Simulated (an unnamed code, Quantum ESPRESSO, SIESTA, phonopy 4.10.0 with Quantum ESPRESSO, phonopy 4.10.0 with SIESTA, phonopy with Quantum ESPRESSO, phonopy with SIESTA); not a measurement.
# InH (Pm-3m): converging finite-displacement phonons

Aim: how the phonons of InH (Pm-3m) from displaced cells move with one setting.

Program: Quantum ESPRESSO 7.5. Level of theory: DFT LDA, plane waves, GBRV ultrasoft pseudopotentials (first level). Results are calculated unless marked as measured.

Most raw output is cut from this account.

The structure was built from a prototype and need not be the compound's stable phase.

**1. The starting structure**

Symmetry: Pm-3m, No. 221, cubic system. The conventional cell has a = 3.242 Å, b = 3.242 Å, c = 3.242 Å, α = 90.00°, β = 90.00°, γ = 90.00°. In has 8 H at 2.81 Å nearest. Nearest to H lie 8 In at 2.81 Å. Farther neighbours are not listed.

As a file:

```cif
data_structure
_symmetry_space_group_name_H-M 'Pm-3m'
_symmetry_Int_Tables_number 221
_cell_length_a 3.2424
_cell_length_b 3.2424
_cell_length_c 3.2424
_cell_angle_alpha 90.000
_cell_angle_beta 90.000
_cell_angle_gamma 90.000
_cell_volume 34.09
loop_
_atom_site_label
_atom_site_type_symbol
_atom_site_symmetry_multiplicity
_atom_site_Wyckoff_symbol
_atom_site_fract_x
_atom_site_fract_y
_atom_site_fract_z
_atom_site_occupancy
In1 In 1 a 0.00000 0.00000 0.00000 1
H1 H 1 b 0.50000 0.50000 0.50000 1
```

**2. A probe with smearing**

A cheap run with smearing and empty bands tells whether the crystal has a gap, which sets the smearing width and the k meshes later on.

This step: DFT LDA, scalar-relativistic, plane waves, PAW; PAW set soft_1 (unnamed code).

Input file input.yaml:

```yaml
crystal:
  lattice:
    - [3.2424, 0.0, 0.0]
    - [0.0, 3.2424, 0.0]
    - [0.0, 0.0, 3.2424]
  atoms:
    - { symbol: In, position: [0.0, 0.0, 0.0] }
    - { symbol: H, position: [0.5, 0.5, 0.5] }
kpoints:
  mp_grid: { grid: [6, 6, 6] }
hamiltonian:
  xc: lda
  pseudopotentials: { kind: paw, paw: { folder: soft_1 }, xc_functional: pbe }
scf:
  occupations: { method: gaussian, width: 0.1 }
output:
  forces: true
  stress: true
  eigenvalues: true
```

Started as:

```bash
$ dft run input.yaml --threads 2 --pin off --max-ram 5120MiB --backend cpu --events-out ev --progress --plain --runs-dir out
```

Wall time 0.48 s (2 threads of Arm Neoverse V1, shared host); peak memory 0.25 GiB.

Worked out from the results:

```
pressure          : -6.366 GPa
volume per atom   : 17.04 Å³
gap on the k-mesh : 0 eV
```

No gap opens on this mesh, so smearing is kept; the start stands at -6.4 GPa.

**3. The level's own cell, Quantum ESPRESSO LDA**

A level has its own equilibrium cell, which is sought here; levels that aren't relaxed below take the first one's cell. Plane waves with GBRV ultrasoft potentials: the basis doesn't move with the atoms and converges with the cutoff.

This step: DFT LDA, plane waves, GBRV ultrasoft pseudopotentials (Quantum ESPRESSO 7.5).

Input file relax.py:

```python
import os
import numpy as np
from ase.io import read, write
from ase.calculators.espresso import Espresso, EspressoProfile
from ase.constraints import FixSymmetry
from ase.optimize import BFGS
from ase.filters import FrechetCellFilter

def calculator(label):
    return Espresso(profile=EspressoProfile(command='mpirun -n 2 pw.x -nk 2', pseudo_dir=os.path.abspath('pseudo')), directory=label,
                    pseudopotentials={'In': 'In.upf', 'H': 'H.upf'}, kpts=(14, 14, 14),
                    input_data=dict(ecutwfc=54.0, ecutrho=324.0, occupations='smearing', smearing='fd', degauss=0.00735, conv_thr=1e-10,
                                    mixing_beta=0.7, electron_maxstep=200, tprnfor=True, tstress=True))

atoms = read('POSCAR')
atoms.set_constraint(FixSymmetry(atoms, symprec=1e-3))
atoms.calc = calculator('relax')
opt = BFGS(FrechetCellFilter(atoms), trajectory='relax.traj')
if not opt.run(fmax=0.002, steps=80):
    raise RuntimeError('relaxation not converged')
print('cell', atoms.cell.cellpar().round(4), 'volume per atom', round(atoms.get_volume() / len(atoms), 4))
```

Input file POSCAR:

```
In H 
 1.0000000000000000
     3.2423999999999999    0.0000000000000000    0.0000000000000000
     0.0000000000000000    3.2423999999999999    0.0000000000000000
     0.0000000000000000    0.0000000000000000    3.2423999999999999
 In  H  
   1   1
Direct
  0.0000000000000000  0.0000000000000000  0.0000000000000000
  0.5000000000000000  0.5000000000000000  0.5000000000000000
```

Started as:

```bash
$ python relax.py
```

Relaxation path:

| step | energy less that of the first step (eV) | volume (Å³) |
| --- | --- | --- |
| 1 | 0.0000 | 34.09 |
| 2 | -0.0151 | 33.65 |
| 3 | -0.0977 | 26.67 |
| 4 | -0.1168 | 28.98 |
| 5 | -0.1181 | 28.50 |
| 6 | -0.1180 | 28.45 |

| conventional cell, symmetrised | before | after | change |
| --- | --- | --- | --- |
| a (Å) | 3.242 | 3.053 | -5.9 % |
| b (Å) | 3.242 | 3.053 | -5.9 % |
| c (Å) | 3.242 | 3.053 | -5.9 % |
| volume (Å³/atom) | 17.04 | 14.22 | -16.5 % |

Final coordinates:

```
CELL_PARAMETERS angstrom
3.05268 0.00000 0.00000
0.00000 3.05268 0.00000
0.00000 0.00000 3.05268
ATOMIC_POSITIONS crystal
In 0.00000 0.00000 0.00000
H 0.50000 0.50000 0.50000
```

Worked out from the results:

| Property | Result |
| --- | --- |
| volume per atom | 14.22 Å³ |

The cutoff is raised for this step, since the stress converges more slowly than the forces and a low one would shrink the cell.

**4. Forces on displaced atoms, Quantum ESPRESSO LDA (own cell)**

At the zone centre all cells move alike, so single atoms of the unit cell are moved, by 0.02 Å along the few directions that symmetry leaves unlike. A plane-wave run of another program serves as the yardstick of the series.

Input file forces.py:

```python
import os
import numpy as np
from ase.io import read, write
from ase.calculators.espresso import Espresso, EspressoProfile
from glob import glob

def calculator(label):
    return Espresso(profile=EspressoProfile(command='mpirun -n 2 pw.x -nk 2', pseudo_dir=os.path.abspath('pseudo')), directory=label,
                    pseudopotentials={'In': 'In.upf', 'H': 'H.upf'}, kpts=(14, 14, 14),
                    input_data=dict(ecutwfc=40.0, ecutrho=240.0, occupations='smearing', smearing='fd', degauss=0.00735, conv_thr=1e-10,
                                    mixing_beta=0.7, electron_maxstep=200, tprnfor=True, tstress=False))

forces = []
for name in sorted(glob('POSCAR-*')):
    atoms = read(name, format='vasp')
    atoms.calc = calculator(name.replace('POSCAR', 'disp'))
    forces.append(atoms.get_forces())
    print(name, 'energy', round(atoms.get_potential_energy(), 6), 'eV  largest force', round(float(abs(forces[-1]).max()), 5), 'eV/A', flush=True)
np.save('forces.npy', np.array(forces))
```

Input file POSCAR:

```
In H 
 1.0000000000000000
     3.0526773000000000    0.0000000000000000    0.0000000000000000
     0.0000000000000000    3.0526773000000000    0.0000000000000000
     0.0000000000000000    0.0000000000000000    3.0526773000000000
 In  H  
   1   1
Direct
  0.0000000000000000  0.0000000000000000  0.0000000000000000
  0.5000000000000000  0.5000000000000000  0.5000000000000000
```

Input file displace.py:

```python
import phonopy
from phonopy.interface.calculator import read_crystal_structure, write_supercells_with_displacements

cell, info = read_crystal_structure('POSCAR', interface_mode='vasp')
ph = phonopy.Phonopy(cell, supercell_matrix=[1, 1, 1], primitive_matrix='P')
ph.generate_displacements(distance=0.02)
write_supercells_with_displacements('vasp', ph.supercell, ph.supercells_with_displacements)
ph.save('phonopy_disp.yaml')
print(len(ph.supercells_with_displacements), 'displaced supercells of', len(ph.supercell), 'atoms')
```

Started as:

```bash
$ python displace.py
$ python forces.py
```

The largest force component is 0.016 eV/Å. The forces are taken at 40 Ry, well under the cutoff of the relaxation, so they carry a larger basis error.

**5. From forces to phonons, Quantum ESPRESSO LDA (own cell)**

Forces over shifts give the constants, symmetry fills in the rest, and the drift of the forces is removed so that the acoustic modes vanish at Γ.

Input file phonons.py:

```python
import numpy as np
import phonopy

ph = phonopy.load('phonopy_disp.yaml', produce_fc=False, is_nac=False)
f = np.load('forces.npy')
ph.forces = f - f.mean(axis=1, keepdims=True)
ph.produce_force_constants()
ph.symmetrize_force_constants()
ph.run_qpoints([[0, 0, 0]])
print('THz', np.round(ph.qpoints.frequencies[0], 3))
ph.set_irreps([0, 0, 0], degeneracy_tolerance=0.05)
ph.show_irreps()
```

Started as:

```bash
$ python phonons.py
```

Worked out from the results:

| Property | Result |
| --- | --- |
| highest optical zone-centre mode (no LO-TO term) | -463.4 cm⁻¹ |
| lowest optical zone-centre mode | -463.4 cm⁻¹ |

No LO-TO term; unit eigenvectors of the mass-weighted matrix. The modes at Γ (shares of kinetic energy by element, %) (negative means imaginary):

| mode | frequency (cm⁻¹) | symmetry | In % | H % |
| --- | --- | --- | --- | --- |
| 1 | -463.4 | T1u | 1 | 99 |
| 2 | -463.4 | T1u | 1 | 99 |
| 3 | -463.4 | T1u | 1 | 99 |
| 4 | 0.0 | T1u | 99 | 1 |
| 5 | 0.0 | T1u | 99 | 1 |
| 6 | 0.0 | T1u | 99 | 1 |

Displacements in mode 2 (-463.4 cm⁻¹), the largest set to 1:
```
In1  0.00  0.00 -0.01
H2   0.00  0.00  1.00
```

The lowest optical mode at Γ is imaginary, 463i cm⁻¹.

**6. Displaced cells, basis TZP**

Each added shell lets the density follow the moving atom better, at a higher cost. Strictly confined atomic orbitals (TZP) keep the basis small; forces then carry an error of the basis and a ripple from the real-space grid.

This step: DFT LDA, numerical atomic orbitals (TZP), PseudoDojo norm-conserving pseudopotentials converted to PSML (SIESTA 5.4.2).

Input file forces.py:

```python
import os
import numpy as np
from ase.io import read, write
from ase.units import Rydberg
from ase.calculators.siesta import Siesta
from ase.calculators.siesta.parameters import Species
from glob import glob

def calculator(label):
    return Siesta(label='siesta', directory=label, command='mpirun -n 2 siesta < PREFIX.fdf > PREFIX.out', xc='PW92', basis_set='TZP',
                  energy_shift=0.02 * Rydberg, mesh_cutoff=800 * Rydberg, spin='non-polarized', pseudo_path=os.path.abspath('pseudo'), symlink_pseudos=True,
                  species=[Species(symbol=e, basis_set='TZP', pseudopotential=e + '.psml') for e in ['In', 'H']],
                  fdf_arguments={'kgrid.MonkhorstPack': ['14 0 0 0.0', '0 14 0 0.0', '0 0 14 0.0'], 'SCF.DM.Tolerance': 1e-6, 'MaxSCFIterations': 200, 'SCF.MustConverge': True,
                                 'ElectronicTemperature': '0.1 eV', 'SCF.Mixer.Weight': 0.2, 'SCF.Mixer.History': 8, 'Diag.ParallelOverK': True,
                                 'Grid.CellSampling': ['0.5 0.5 0.0', '0.5 0.0 0.5', '0.0 0.5 0.5']})

forces = []
for name in sorted(glob('POSCAR-*')):
    atoms = read(name, format='vasp')
    atoms.calc = calculator(name.replace('POSCAR', 'disp'))
    forces.append(atoms.get_forces())
    print(name, 'energy', round(atoms.get_potential_energy(), 6), 'eV  largest force', round(float(abs(forces[-1]).max()), 5), 'eV/A', flush=True)
np.save('forces.npy', np.array(forces))
```

POSCAR is that of step 4.

displace.py is that of step 4.

Started as:

```bash
$ python displace.py
$ python forces.py
```

The largest force component is 0.020 eV/Å.

**7. Force constants by phonopy, basis TZP**

phonons.py is that of step 5.

Started as:

```bash
$ python phonons.py
```

The highest optical mode goes from 463i cm⁻¹ in the first run to 516i cm⁻¹ in the same cell.

**8. The two compared: Quantum ESPRESSO LDA GBRV ultrasoft 40 (own cell) and SIESTA LDA TZP**

Both runs label their modes, so like is set beside like.

Numbers from this step:

- root-mean-square difference: 52.14 cm⁻¹
- largest difference: 52.14 cm⁻¹

Optical modes, paired by symmetry label. Frequencies side by side, by row:

| q (reciprocal lattice) | mode | Quantum ESPRESSO LDA GBRV ultrasoft 40 (own cell) (cm⁻¹) | SIESTA LDA TZP (cm⁻¹) |
| --- | --- | --- | --- |
| 0 0 0 | 1 | -463.4 | -515.5 |
| 0 0 0 | 2 | -463.4 | -515.5 |
| 0 0 0 | 3 | -463.4 | -515.5 |

The largest difference on the solved modes is 52.1 cm⁻¹, 11 % of the first level's largest frequency in size, on a mode that goes from 463i to 516i cm⁻¹.

**9. Forces on displaced atoms, basis SZ**

Strictly confined atomic orbitals (SZ) keep the basis small; forces then carry an error of the basis and a ripple from the real-space grid.

This step: DFT LDA, numerical atomic orbitals (SZ), PseudoDojo norm-conserving pseudopotentials converted to PSML (SIESTA 5.4.2).

forces.py, as its differences from that of step 6:

```diff
@@ -9,5 +9,5 @@
 def calculator(label):
-    return Siesta(label='siesta', directory=label, command='mpirun -n 2 siesta < PREFIX.fdf > PREFIX.out', xc='PW92', basis_set='TZP',
+    return Siesta(label='siesta', directory=label, command='mpirun -n 2 siesta < PREFIX.fdf > PREFIX.out', xc='PW92', basis_set='SZ',
                   energy_shift=0.02 * Rydberg, mesh_cutoff=800 * Rydberg, spin='non-polarized', pseudo_path=os.path.abspath('pseudo'), symlink_pseudos=True,
-                  species=[Species(symbol=e, basis_set='TZP', pseudopotential=e + '.psml') for e in ['In', 'H']],
+                  species=[Species(symbol=e, basis_set='SZ', pseudopotential=e + '.psml') for e in ['In', 'H']],
                   fdf_arguments={'kgrid.MonkhorstPack': ['14 0 0 0.0', '0 14 0 0.0', '0 0 14 0.0'], 'SCF.DM.Tolerance': 1e-6, 'MaxSCFIterations': 200, 'SCF.MustConverge': True,
```

POSCAR is that of step 6.

displace.py is that of step 6.

Started as:

```bash
$ python displace.py
$ python forces.py
```

The largest force component is 0.0068 eV/Å.

**10. Force constants by phonopy, basis SZ**

phonons.py is that of step 7.

Started as:

```bash
$ python phonons.py
```

The highest optical mode goes from 463i cm⁻¹ in the first run to 301i cm⁻¹ in the same cell.

**11. The two compared: Quantum ESPRESSO LDA GBRV ultrasoft 40 (own cell) and SIESTA LDA SZ**

Numbers from this step:

| Item | Value |
| --- | --- |
| root-mean-square difference | 162.0 cm⁻¹ |
| largest difference | 162.0 cm⁻¹ |

Optical modes, paired by symmetry label. Frequencies side by side, by row:

| q (reciprocal lattice) | mode | Quantum ESPRESSO LDA GBRV ultrasoft 40 (own cell) (cm⁻¹) | SIESTA LDA SZ (cm⁻¹) |
| --- | --- | --- | --- |
| 0 0 0 | 1 | -463.4 | -301.4 |
| 0 0 0 | 2 | -463.4 | -301.4 |
| 0 0 0 | 3 | -463.4 | -301.4 |

The largest difference on the solved modes is 162.0 cm⁻¹, 35 % of the first level's largest frequency in size, on a mode that goes from 463i to 301i cm⁻¹.

**12. Forces on displaced atoms, basis SZP**

Strictly confined atomic orbitals (SZP) keep the basis small; forces then carry an error of the basis and a ripple from the real-space grid.

This step: DFT LDA, numerical atomic orbitals (SZP), PseudoDojo norm-conserving pseudopotentials converted to PSML (SIESTA 5.4.2).

forces.py, as its differences from that of step 9:

```diff
@@ -9,5 +9,5 @@
 def calculator(label):
-    return Siesta(label='siesta', directory=label, command='mpirun -n 2 siesta < PREFIX.fdf > PREFIX.out', xc='PW92', basis_set='SZ',
+    return Siesta(label='siesta', directory=label, command='mpirun -n 2 siesta < PREFIX.fdf > PREFIX.out', xc='PW92', basis_set='SZP',
                   energy_shift=0.02 * Rydberg, mesh_cutoff=800 * Rydberg, spin='non-polarized', pseudo_path=os.path.abspath('pseudo'), symlink_pseudos=True,
-                  species=[Species(symbol=e, basis_set='SZ', pseudopotential=e + '.psml') for e in ['In', 'H']],
+                  species=[Species(symbol=e, basis_set='SZP', pseudopotential=e + '.psml') for e in ['In', 'H']],
                   fdf_arguments={'kgrid.MonkhorstPack': ['14 0 0 0.0', '0 14 0 0.0', '0 0 14 0.0'], 'SCF.DM.Tolerance': 1e-6, 'MaxSCFIterations': 200, 'SCF.MustConverge': True,
```

POSCAR is that of step 9.

displace.py is that of step 9.

Started as:

```bash
$ python displace.py
$ python forces.py
```

The largest force component is 0.017 eV/Å.

**13. Force constants by phonopy, basis SZP**

phonons.py is that of step 10.

Started as:

```bash
$ python phonons.py
```

The highest optical mode goes from 463i cm⁻¹ in the first run to 478i cm⁻¹ in the same cell.

**14. Side by side: Quantum ESPRESSO LDA GBRV ultrasoft 40 (own cell) and SIESTA LDA SZP**

Worked out from the results:

| Item | Value |
| --- | --- |
| root-mean-square difference | 14.41 cm⁻¹ |
| largest difference | 14.41 cm⁻¹ |

Optical modes, paired by symmetry label. Frequencies side by side, by row:

| q (reciprocal lattice) | mode | Quantum ESPRESSO LDA GBRV ultrasoft 40 (own cell) (cm⁻¹) | SIESTA LDA SZP (cm⁻¹) |
| --- | --- | --- | --- |
| 0 0 0 | 1 | -463.4 | -477.8 |
| 0 0 0 | 2 | -463.4 | -477.8 |
| 0 0 0 | 3 | -463.4 | -477.8 |

The largest difference on the solved modes is 14.4 cm⁻¹, 3.1 % of the first level's largest frequency in size, on a mode that goes from 463i to 478i cm⁻¹.

**15. Forces on displaced atoms, basis DZ**

Strictly confined atomic orbitals (DZ) keep the basis small; forces then carry an error of the basis and a ripple from the real-space grid.

This step: DFT LDA, numerical atomic orbitals (DZ), PseudoDojo norm-conserving pseudopotentials converted to PSML (SIESTA 5.4.2).

forces.py, as its differences from that of step 12:

```diff
@@ -9,5 +9,5 @@
 def calculator(label):
-    return Siesta(label='siesta', directory=label, command='mpirun -n 2 siesta < PREFIX.fdf > PREFIX.out', xc='PW92', basis_set='SZP',
+    return Siesta(label='siesta', directory=label, command='mpirun -n 2 siesta < PREFIX.fdf > PREFIX.out', xc='PW92', basis_set='DZ',
                   energy_shift=0.02 * Rydberg, mesh_cutoff=800 * Rydberg, spin='non-polarized', pseudo_path=os.path.abspath('pseudo'), symlink_pseudos=True,
-                  species=[Species(symbol=e, basis_set='SZP', pseudopotential=e + '.psml') for e in ['In', 'H']],
+                  species=[Species(symbol=e, basis_set='DZ', pseudopotential=e + '.psml') for e in ['In', 'H']],
                   fdf_arguments={'kgrid.MonkhorstPack': ['14 0 0 0.0', '0 14 0 0.0', '0 0 14 0.0'], 'SCF.DM.Tolerance': 1e-6, 'MaxSCFIterations': 200, 'SCF.MustConverge': True,
```

POSCAR is that of step 12.

displace.py is that of step 12.

Started as:

```bash
$ python displace.py
$ python forces.py
```

The largest force component is 0.0057 eV/Å.

**16. From forces to phonons, basis DZ**

phonons.py is that of step 13.

Started as:

```bash
$ python phonons.py
```

The highest optical mode goes from 463i cm⁻¹ in the first run to 277i cm⁻¹ in the same cell.

**17. Side by side: Quantum ESPRESSO LDA GBRV ultrasoft 40 (own cell) and SIESTA LDA DZ**

Numbers from this step:

```
root-mean-square difference : 186.8 cm⁻¹
largest difference          : 186.8 cm⁻¹
```

Optical modes, paired by symmetry label. Frequencies side by side, by row:

| q (reciprocal lattice) | mode | Quantum ESPRESSO LDA GBRV ultrasoft 40 (own cell) (cm⁻¹) | SIESTA LDA DZ (cm⁻¹) |
| --- | --- | --- | --- |
| 0 0 0 | 1 | -463.4 | -276.6 |
| 0 0 0 | 2 | -463.4 | -276.6 |
| 0 0 0 | 3 | -463.4 | -276.6 |

The largest difference on the solved modes is 186.8 cm⁻¹, 40 % of the first level's largest frequency in size, on a mode that goes from 463i to 277i cm⁻¹.

(Part 1 of 2 ends here.)

[Host names and launcher messages were left out of these logs when they were recorded.]

[Logs are printed without paths, hosts, clocks, repeated set-up lines and the standing remarks that a program may print on its own settings, such as how far it seeks lower states.]

[Hosts, paths, dates, database ids (printed as entryN), source tags and the programs' standing remarks are cut or masked in the printed files.]
